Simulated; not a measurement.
# ScI3 monolayer in a perpendicular field

Aim: how the ScI3 monolayer screens a field along its normal, and what the field does to its bands. A positive field points along +c.

Method: plane-wave DFT, PBE-D3(BJ), built-in PAW.

### 1. Set-up

The cell holds 8 atoms: 6 I and 2 Sc. Cell: a = 7.628 Å, b = 7.628 Å, c = 37.978 Å, α = 90.0°, β = 90.0°, γ = 120.0°. Vacuum lies along c.

### 2. Relaxation

The starting cell is a guess, so the in-plane lattice and the atoms are relaxed first, with the slab cut off from its images along the normal.

Contents of input.yaml:

```yaml
crystal:
  lattice:
    - [7.6275, 0.0, 0.0]
    - [-3.81375, 6.6056087674, 0.0]
    - [0.0, 0.0, 37.9781399995]
  atoms:
    - { symbol: I, position: [0.64, 0.0, 0.4542086579] }
    - { symbol: I, position: [0.0, 0.64, 0.4542086579] }
    - { symbol: I, position: [0.36, 0.36, 0.4542086579] }
    - { symbol: Sc, position: [0.3333333333, 0.6666666667, 0.5] }
    - { symbol: Sc, position: [0.6666666667, 0.3333333333, 0.5] }
    - { symbol: I, position: [0.36, 0.0, 0.5457913421] }
    - { symbol: I, position: [0.0, 0.36, 0.5457913421] }
    - { symbol: I, position: [0.64, 0.64, 0.5457913421] }
  periodic: [true, true, false]
kpoints:
  mp_grid: { grid: [6, 6, 1] }
hamiltonian:
  xc: pbe
  dispersion: d3bj
scf:
  occupations: { method: fermi_dirac, width: 0.05 }
  convergence: { dr2_threshold: 1.0e-09 }
relax:
  f_tol: 0.004
  max_steps: 90
  cell: {}
output:
  write_potential: true
  write_density: true
  volumetric_format: npy
```

The run is started by

```sh
$ dft run input.yaml --threads 4 --pin off --max-ram 6144MiB --backend cpu --events-out ev --progress --plain --runs-dir out
```

Numbers of over 12 decimals in the logs are rounded to 6 here.

The log of the run:

```text
Warning: relax.cell: scf.convergence.dr2_threshold = 1e-9 eV is looser than the 4.40382508081e-10 eV advised for a relaxation that steers and ends on the stress (1e-10 eV for each atom of the cell: 8, times the square of relax.cell.stress_2d_tol = 0.05 N/m over 13.5 Å (the atoms' height at the walk's start and 5 Å past either face), 3.710e-2 GPa, over a crystal's default 0.05). What an SCF threshold leaves in a stress goes as its square root, and in the free energy as the threshold itself, and one threshold admits the most on a small cell: [figures from the program's tests cut] Set scf.convergence.dr2_threshold to 4.40382508081e-10 eV or tighter. [rest of the remark cut]
Engine: dft, x86_64-unknown-linux-gnu
Pseudopotentials: kind: paw
Pseudopotential: I, paw, valence charge 17, recommended cutoff 420 eV (normal), I.paw
Pseudopotential: Sc, paw, valence charge 11, recommended cutoff 420 eV (normal), Sc.paw
Functional definition: PBE
  parameter kappa = 0.804
  parameter beta = 0.066725
  exchange = pbe_x(kappa = kappa, mu = beta*pi^2/3)
  correlation = pbe_c(beta = beta)
Crystal: 8 atoms, lattice volume = 1913.501 Å³
Basis set: ecut = 420 eV, 37369 PW (Γ), exchange–correlation on 108×108×512 points (8 copies of the dense FFT grid, shifted against one another)
Bands: 75, of which v1, the nominal top of the filled ones, is band 62 counted from 1 (61 counted from 0)
Symmetry: 12 space group operations
Space group: P-31m (ITA 162), of the structure as read, at distance tolerance 1.2e-4 Å
k-points: 7 of 36
Non-local potential: I, projectors of the file, l = 0: 2, l = 1: 2, l = 2: 2, l = 3: 2
Non-local potential: Sc, projectors of the file, l = 0: 3, l = 1: 2, l = 2: 3, l = 3: 1
PAW form: soft (Blöchl's): semilocal exchange-correlation on the pseudo side does not see the compensation charge
PAW one-centre angular grid: I, 590 points (default); XC on 64 Gauss nodes
PAW one-centre angular grid: Sc, 590 points (default); XC on 64 Gauss nodes
Initial density: superposition of atomic densities (neutral atoms: chi_scale 0, normalization atom), corrected by the library's trained network
Initial wavefunctions: pseudopotential atomic-orbital guess
Functional: x = pbe(κ = 0.804, μ = 0.219515), c = pbe(β = 0.066725)
SCF iter   1: F=—  HF=-49360.503590 eV  |F-HF|=—  |Δ(HF+E_count)|=         —  Δρ=5.82e-4  dr2=1.44e-2  ethr=1.77e-3  ⟨swp⟩=14.0  Hψ=2761  notcnv=0
preconditioner: auto → Resta (q_TF=auto, 1.729 Å⁻¹)  ε∞=1.7  [insulator: Δε(μ)=2.123 eV  Ē_g=7.111 eV  σ=0.050 eV  W_gap=1.00  n_scr=164 (ndim 8)  ℏωp=5.9 eV  f_vac=0.803  D(μ)=0.00/eV (n_scr^D=0)  ε∞_Penn≈1.7  vacuum switching on, ρ_ref=3.7e-3 e/Å³]
SCF iter   2: F=—  HF=-49360.497080 eV  |F-HF|=—  |Δ(HF+E_count)|=   6.51e-3  Δρ=4.92e-4  dr2=1.23e-2  ethr=1.16e-5  ⟨swp⟩=4.0  Hψ=1379  notcnv=0  defer=21
SCF iter   3: F=—  HF=-49360.495510 eV  |F-HF|=—  |Δ(HF+E_count)|=   1.57e-3  Δρ=1.69e-4  dr2=5.65e-4  ethr=9.95e-6  ⟨swp⟩=2.0  Hψ=700  notcnv=0  defer=21
SCF iter   4: F=—  HF=-49360.496835 eV  |F-HF|=—  |Δ(HF+E_count)|=   1.32e-3  Δρ=5.30e-5  dr2=5.59e-5  ethr=4.56e-7  ⟨swp⟩=3.1  Hψ=832  notcnv=0  defer=21
SCF iter   5: F=—  HF=-49360.497013 eV  |F-HF|=—  |Δ(HF+E_count)|=   1.78e-4  Δρ=1.33e-5  dr2=5.08e-6  ethr=4.51e-8  ⟨swp⟩=2.0  Hψ=708  notcnv=0  defer=21
SCF iter   6: F=—  HF=-49360.497054 eV  |F-HF|=—  |Δ(HF+E_count)|=   4.10e-5  Δρ=2.62e-6  dr2=1.67e-7  ethr=4.10e-9  ⟨swp⟩=4.0  Hψ=1227  notcnv=0  defer=21
SCF iter   7: F=—  HF=-49360.497054 eV  |F-HF|=—  |Δ(HF+E_count)|=   5.31e-7  Δρ=9.59e-7  dr2=3.64e-8  ethr=1.34e-10  ⟨swp⟩=3.1  Hψ=1061  notcnv=0  defer=21
SCF iter   8: F=—  HF=-49360.497055 eV  |F-HF|=—  |Δ(HF+E_count)|=   1.59e-7  Δρ=3.11e-7  dr2=2.41e-9  ethr=2.94e-11  ⟨swp⟩=3.4  Hψ=1095  notcnv=0  defer=21
SCF iter   9: F=-49360.497055 eV  HF=-49360.497055 eV  |F-HF|=1.59e-9  |Δ(HF+E_count)|=   2.70e-8  Δρ=8.92e-8  dr2=4.63e-10  ethr=1.00e-12  ⟨swp⟩=10.1  Hψ=3038  notcnv=0
SCF 1 converged in 9 iterations: F = -49360.497055 eV  dr2 = 4.63e-10
  greatest PAW one-centre occupation: 0.999 electrons in one spin orbital (limit 2), on the I atom at site 6 (counted from 0), in its partial waves of l = 2
relax step   1: F+E_penalty+E_count = -49360.49705454 eV  Δ(F+E_penalty+E_count) = +0.000e0 eV  max|allowed force component| = 5.544e-1 eV/Å  Δτ_max = 0.0000 Å  P = -2.345 N/m  Ω = 1913.501 Å³  fix = [c, alpha, beta]  reactions: c -0.000 N/m  (9 SCF iters, accepted)
Crystal: 8 atoms, lattice volume = 1849.779 Å³
Basis set: ecut = 420 eV, 36283 PW (Γ), exchange–correlation on 108×108×512 points (8 copies of the dense FFT grid, shifted against one another)
Initial density: handed on by an earlier stage of this run
Initial wavefunctions: those handed on with the density
iter 1 solved again at ethr=5.74e-4 eV; its pass at ethr=3.10e-3 eV (dr2=7.12e-1 eV) is discarded
SCF iter   1: F=—  HF=-49360.949004 eV  |F-HF|=—  |Δ(HF+E_count)|=         —  Δρ=3.66e-3  dr2=7.24e-1  ethr=5.74e-4  ⟨swp⟩=2.6  Hψ=3276  notcnv=0
preconditioner: auto → Resta (q_TF=auto, 1.739 Å⁻¹)  ε∞=1.7  [insulator: Δε(μ)=2.061 eV  Ē_g=7.400 eV  σ=0.050 eV  W_gap=1.00  n_scr=152 (ndim 8)  ℏωp=6.0 eV  f_vac=0.809  D(μ)=0.00/eV (n_scr^D=0)  ε∞_Penn≈1.7  vacuum switching on, ρ_ref=4.0e-3 e/Å³]
SCF iter   2: F=—  HF=-49360.960051 eV  |F-HF|=—  |Δ(HF+E_count)|=   1.10e-2  Δρ=3.60e-3  dr2=6.51e-1  ethr=5.74e-4  ⟨swp⟩=5.4  Hψ=1253  notcnv=0  defer=3
SCF iter   3: F=—  HF=-49360.831946 eV  |F-HF|=—  |Δ(HF+E_count)|=   1.28e-1  Δρ=8.35e-4  dr2=8.24e-3  ethr=5.25e-4  ⟨swp⟩=4.1  Hψ=800  notcnv=0  defer=31
SCF iter   4: F=—  HF=-49360.833840 eV  |F-HF|=—  |Δ(HF+E_count)|=   1.89e-3  Δρ=4.51e-4  dr2=1.07e-2  ethr=6.65e-6  ⟨swp⟩=3.0  Hψ=1151  notcnv=0  defer=33
SCF iter   5: F=—  HF=-49360.832146 eV  |F-HF|=—  |Δ(HF+E_count)|=   1.69e-3  Δρ=9.89e-5  dr2=4.59e-4  ethr=6.65e-6  ⟨swp⟩=2.6  Hψ=783  notcnv=0  defer=33
SCF iter   6: F=—  HF=-49360.832062 eV  |F-HF|=—  |Δ(HF+E_count)|=   8.39e-5  Δρ=2.73e-5  dr2=2.31e-5  ethr=3.70e-7  ⟨swp⟩=3.1  Hψ=829  notcnv=0  defer=33
SCF iter   7: F=—  HF=-49360.832058 eV  |F-HF|=—  |Δ(HF+E_count)|=   3.80e-6  Δρ=7.72e-6  dr2=2.54e-6  ethr=1.87e-8  ⟨swp⟩=3.1  Hψ=763  notcnv=0  defer=33
SCF iter   8: F=—  HF=-49360.832123 eV  |F-HF|=—  |Δ(HF+E_count)|=   6.46e-5  Δρ=9.71e-7  dr2=2.96e-8  ethr=2.05e-9  ⟨swp⟩=2.0  Hψ=687  notcnv=0  defer=33
SCF iter   9: F=—  HF=-49360.832123 eV  |F-HF|=—  |Δ(HF+E_count)|=   1.57e-8  Δρ=2.26e-7  dr2=1.25e-9  ethr=2.39e-11  ⟨swp⟩=3.1  Hψ=1084  notcnv=0  defer=33
[...]
SCF iter   6: F=—  HF=-49360.947756 eV  |F-HF|=—  |Δ(HF+E_count)|=   2.72e-5  Δρ=4.31e-6  dr2=5.29e-7  ethr=1.22e-8  ⟨swp⟩=2.9  Hψ=871  notcnv=0
SCF iter   7: F=—  HF=-49360.947829 eV  |F-HF|=—  |Δ(HF+E_count)|=   7.21e-5  Δρ=1.34e-6  dr2=2.36e-8  ethr=4.26e-10  ⟨swp⟩=3.4  Hψ=1050  notcnv=0
SCF iter   8: F=—  HF=-49360.947829 eV  |F-HF|=—  |Δ(HF+E_count)|=   5.47e-8  Δρ=3.19e-7  dr2=1.63e-9  ethr=1.90e-11  ⟨swp⟩=3.4  Hψ=1065  notcnv=0
SCF iter   9: F=-49360.947829 eV  HF=-49360.947829 eV  |F-HF|=5.31e-10  |Δ(HF+E_count)|=   7.20e-9  Δρ=5.45e-8  dr2=1.35e-10  ethr=1.00e-12  ⟨swp⟩=10.6  Hψ=3185  notcnv=0
SCF 3 converged in 9 iterations: F = -49360.947829 eV  dr2 = 1.35e-10
relax step   3: F+E_penalty+E_count = -49360.94782862 eV  Δ(F+E_penalty+E_count) = -1.157e-1 eV  max|allowed force component| = 5.325e-2 eV/Å  Δτ_max = 0.0577 Å  P = -0.555 N/m  Ω = 1787.406 Å³  energy of the carried Pulay correction = +2.109e-3 eV  fix = [c, alpha, beta]  reactions: c -0.000 N/m  (9 SCF iters, accepted)
[...]
relax step   4: F+E_penalty+E_count = -49361.01940796 eV  Δ(F+E_penalty+E_count) = -7.158e-2 eV  max|allowed force component| = 2.871e-2 eV/Å  Δτ_max = 0.0932 Å  P = +0.136 N/m  Ω = 1670.582 Å³  energy of the carried Pulay correction = +4.196e-3 eV  fix = [c, alpha, beta]  reactions: c +0.000 N/m  (9 SCF iters, accepted)
[...]
relax step   5: F+E_penalty+E_count = -49361.02076149 eV  Δ(F+E_penalty+E_count) = -1.354e-3 eV  max|allowed force component| = 1.270e-2 eV/Å  Δτ_max = 0.0177 Å  P = -0.036 N/m  Ω = 1679.635 Å³  energy of the carried Pulay correction = +4.030e-3 eV  fix = [c, alpha, beta]  reactions: c -0.000 N/m  (7 SCF iters, accepted)
[...]
relax step   6: F+E_penalty+E_count = -49361.02096291 eV  Δ(F+E_penalty+E_count) = -2.014e-4 eV  max|allowed force component| = 2.108e-4 eV/Å  Δτ_max = 0.0060 Å  P = -0.004 N/m  Ω = 1679.463 Å³  energy of the carried Pulay correction = +4.033e-3 eV  fix = [c, alpha, beta]  reactions: c -0.000 N/m  (7 SCF iters, accepted)
Basis set: ecut = 420 eV, 32737 PW (Γ), exchange–correlation on 96×96×512 points (8 copies of the dense FFT grid, shifted against one another)
Initial wavefunctions: pseudopotential atomic-orbital guess (no wavefunctions were taken with the density)
iter 1 solved again at ethr=3.77e-7 eV; its pass at ethr=3.10e-3 eV (dr2=4.68e-4 eV) is discarded
SCF iter   1: F=—  HF=-49361.016850 eV  |F-HF|=—  |Δ(HF+E_count)|=         —  Δρ=4.54e-5  dr2=4.77e-6  ethr=3.77e-7  ⟨swp⟩=6.6  Hψ=4839  notcnv=0
preconditioner: auto → Resta (q_TF=auto, 1.767 Å⁻¹)  ε∞=1.7  [insulator: Δε(μ)=2.043 eV  Ē_g=7.685 eV  σ=0.050 eV  W_gap=1.00  n_scr=140 (ndim 8)  ℏωp=6.3 eV  f_vac=0.803  D(μ)=0.00/eV (n_scr^D=0)  ε∞_Penn≈1.7  vacuum switching on, ρ_ref=4.3e-3 e/Å³]
SCF iter   2: F=—  HF=-49361.017168 eV  |F-HF|=—  |Δ(HF+E_count)|=   3.18e-4  Δρ=2.21e-5  dr2=1.18e-6  ethr=3.85e-9  ⟨swp⟩=2.6  Hψ=1017  notcnv=0
SCF iter   3: F=—  HF=-49361.017170 eV  |F-HF|=—  |Δ(HF+E_count)|=   2.18e-6  Δρ=5.34e-6  dr2=1.02e-6  ethr=9.50e-10  ⟨swp⟩=3.7  Hψ=1218  notcnv=0
SCF iter   4: F=—  HF=-49361.017170 eV  |F-HF|=—  |Δ(HF+E_count)|=   1.23e-7  Δρ=2.44e-6  dr2=9.26e-8  ethr=8.20e-10  ⟨swp⟩=2.0  Hψ=662  notcnv=0
SCF iter   5: F=—  HF=-49361.017170 eV  |F-HF|=—  |Δ(HF+E_count)|=   1.19e-8  Δρ=6.16e-7  dr2=3.25e-9  ethr=7.47e-11  ⟨swp⟩=2.7  Hψ=721  notcnv=0
SCF iter   6: F=-49361.017170 eV  HF=-49361.017170 eV  |F-HF|=8.29e-10  |Δ(HF+E_count)|=   2.80e-9  Δρ=8.37e-8  dr2=2.61e-10  ethr=1.00e-12  ⟨swp⟩=17.9  Hψ=3994  notcnv=0
SCF 7 converged in 6 iterations: F = -49361.017170 eV  dr2 = 2.61e-10
relax step   7: F+E_penalty+E_count = -49361.01716996 eV  Δ(F+E_penalty+E_count) = +3.793e-3 eV  max|allowed force component| = 1.407e-4 eV/Å  Δτ_max = 0.0000 Å  P = -0.007 N/m  Ω = 1679.463 Å³  fix = [c, alpha, beta]  reactions: c -0.000 N/m  stress off target by 7.40e-3 N/m on what of the cell is left free  SCF on the basis re-selected at this cell (its energy is not comparable with the rows above)  (6 SCF iters)
basis re-selected at this cell: Δ(F+E_penalty+E_count) = +3.793e-3 eV, ΔP = -0.004 N/m vs the last step (what re-selecting the basis moved, of the pressure what is left beyond the Pulay correction that the steps carried, after the strain that the cell walked since its last selection, with what the two solves' SCF thresholds leave and, on support functions, any second-order correction that the steps lacked; it is no measure of the basis error at this ecutwfc). The dense FFT grid was sized anew with the basis: this SCF ran on 48×48×256 points, the steps before it on 54×54×256, so part of this shift can come from that change (see relax.cell in the input reference). [rest of the remark cut]
SCF converged after 6 iterations
Free energy (F): -49361.017170 eV
Harris-Foulkes:  -49361.017170 eV  (|F-HF|=8.29e-10)
Internal energy: -49361.017170 eV  (E = F + TS)
E sigma→0 (E₀):  -49361.017170 eV
Fermi energy:    -5.143208 eV
--- Per-component energies (eV) ---
  E_band       = -4117.452986
  E_kinetic    = 1653.025762
  E_local      = -254736.016916  (includes V_loc(G=0)·N_el)
  E_nonlocal   = -382.288211
  E_hartree    = 126554.430930
  E_xc         = -977.188433
  E_vxc        = -1029.915057  (∫ρ·V_xc dr)
  E_paw        = -30808.123881  (= ΣΔE_a)
  E_vpaw       = -2731.123635  (= ΣTr[D̂ρ^β])
  E_aug_tail   = -0.000060  (compensation charges beyond the density's cutoff)
  E_ewald      = 109336.994971
  E_disp       = -1.851332  (pairwise vdW)
  E_smearing   = -0.000000  (= −TS)
  E_closure    = 0.000000  (closes the sum)
  Σ components = -49361.017170   (vs F -49361.017170, Δ=0.00e0)
--- Forces (eV/Å), atoms counted from 1 ---
  atom   1  I     -0.00014074     0.00000000     0.00014045
  atom   2  I      0.00007037    -0.00012188     0.00014045
  atom   3  I      0.00007037     0.00012188     0.00014045
  atom   4  Sc     0.00000000    -0.00000000     0.00000000
  atom   5  Sc    -0.00000000     0.00000000    -0.00000000
  atom   6  I      0.00014074    -0.00000000    -0.00014045
  atom   7  I     -0.00007037     0.00012188    -0.00014045
  atom   8  I     -0.00007037    -0.00012188    -0.00014045
  max |Σ_I F_I| component: 7.86e-19 eV/Å
--- 2D stress c σ (N/m, compression-positive) ---
       -0.007398      -0.000000      -0.000000
       -0.000000      -0.007398      -0.000000
       -0.000000      -0.000000      -0.000000
  P = ½ c Tr σ = -0.0074 N/m
--- Band table (eV; the first three rows and the last of 7) ---
  k-point 0: bands = [... 58 lower, -6.5571, -6.5571, -6.1265, -6.1265, -3.8070, -3.8070, -3.7766, -3.7314, ... 9 higher]
  k-point 1: bands = [... 58 lower, -6.6188, -6.5801, -6.4819, -6.2180, -3.8841, -3.7961, -3.7655, -3.5939, ... 9 higher]
  k-point 2: bands = [... 58 lower, -6.9377, -6.6695, -6.5950, -6.3511, -3.9790, -3.9453, -3.7029, -3.5560, ... 9 higher]
  k-point 6: bands = [... 58 lower, -6.8002, -6.8002, -6.5289, -6.5289, -4.0404, -4.0404, -3.8916, -3.5639, ... 9 higher]
  ° read free of the cell's end (the report's vacuum.weakly_bound_levels)
--- Relaxed structure (6 steps of the walk, 6 accepted, 1 SCFs on fresh bases) ---
  F+E_penalty+E_count = -49361.01716996 eV   max|allowed force component| = 1.407e-4 eV/Å   (the final SCF, on the basis selected at the relaxed cell)
  cell:  # Å, volume = 1679.4631 Å³
    - [7.145836, 0, 0]
    - [-3.572918, 6.188476, 0]
    - [0, 0, 37.9781399995]
  atoms:
    - { symbol: I, position: [0.654900, -3.4468050446191006e-19, 0.455832] }
    - { symbol: I, position: [0, 0.654900, 0.455832] }
    - { symbol: I, position: [0.345100, 0.345100, 0.455832] }
    - { symbol: Sc, position: [0.333333, 0.666667, 0.5] }
    - { symbol: Sc, position: [0.666667, 0.333333, 0.5] }
    - { symbol: I, position: [0.345100, -3.4468050446191155e-19, 0.544168] }
    - { symbol: I, position: [0, 0.345100, 0.544168] }
    - { symbol: I, position: [0.654900, 0.654900, 0.544168] }
```

Wall time 96 s (4 threads of Intel Xeon Platinum 8375C at 2.90GHz (Ice Lake), shared host); peak memory 3.6 GiB; 6.1 min of CPU time.

The steps of the relaxation:

```
step  energy less that of the first step (eV)  largest force component (eV/Å)  volume (Å³)
   1                                   0.0000                          0.5544      1913.50
   2                                  -0.3351                          0.2172      1849.78
   3                                  -0.4508                          0.0532      1787.41
   4                                  -0.5224                          0.0287      1670.58
   5                                  -0.5237                          0.0127      1679.63
   6                                  -0.5239                          0.0002      1679.46
  7*                                  -0.5201                          0.0001      1679.46
```

Relaxation steps marked * repeat the geometry before them on a plane-wave basis chosen anew for their cell, so energy and pressure can jump there.

Forces are held to the 12 operations that the run works with; a distortion that breaks them can't arise in this run.

```csv
cell as run,before,after,change
a (Å),7.628,7.146,-6.3 %
b (Å),7.628,7.146,-6.3 %
```

The atoms that moved most (Å, along periodic axes as changes of fractional coordinates times the final cell, across vacuum about the mean position):

```
atom      dx      dy      dz  length
  I3  -0.053  -0.092   0.062   0.123
  I1   0.106   0.000   0.062   0.123
  I2  -0.053   0.092   0.062   0.123
  I7   0.053  -0.092  -0.062   0.123
  I8   0.053   0.092  -0.062   0.123
  I6  -0.106   0.000  -0.062   0.123
```

Numbers from this step:

| Item | Value |
| --- | --- |
| gap on the k-mesh | 2.043 eV |

The lattice constant a goes from 7.628 to 7.146 Å.

(Part 1 of 2 ends here.)

[Logs are printed without paths, hosts, clocks, repeated set-up lines and the standing remarks that a program may print on its own settings, such as how far it seeks lower states.]

[Hosts, paths, dates, database ids (printed as entryN), source tags and the programs' standing remarks are cut or masked in the printed files.]

[Maps of the electrostatic potential energy from the program leave out the sawtooth potential of an applied field or a dipole correction, so their vacuum need not be flat; planar profiles and work functions include it.]
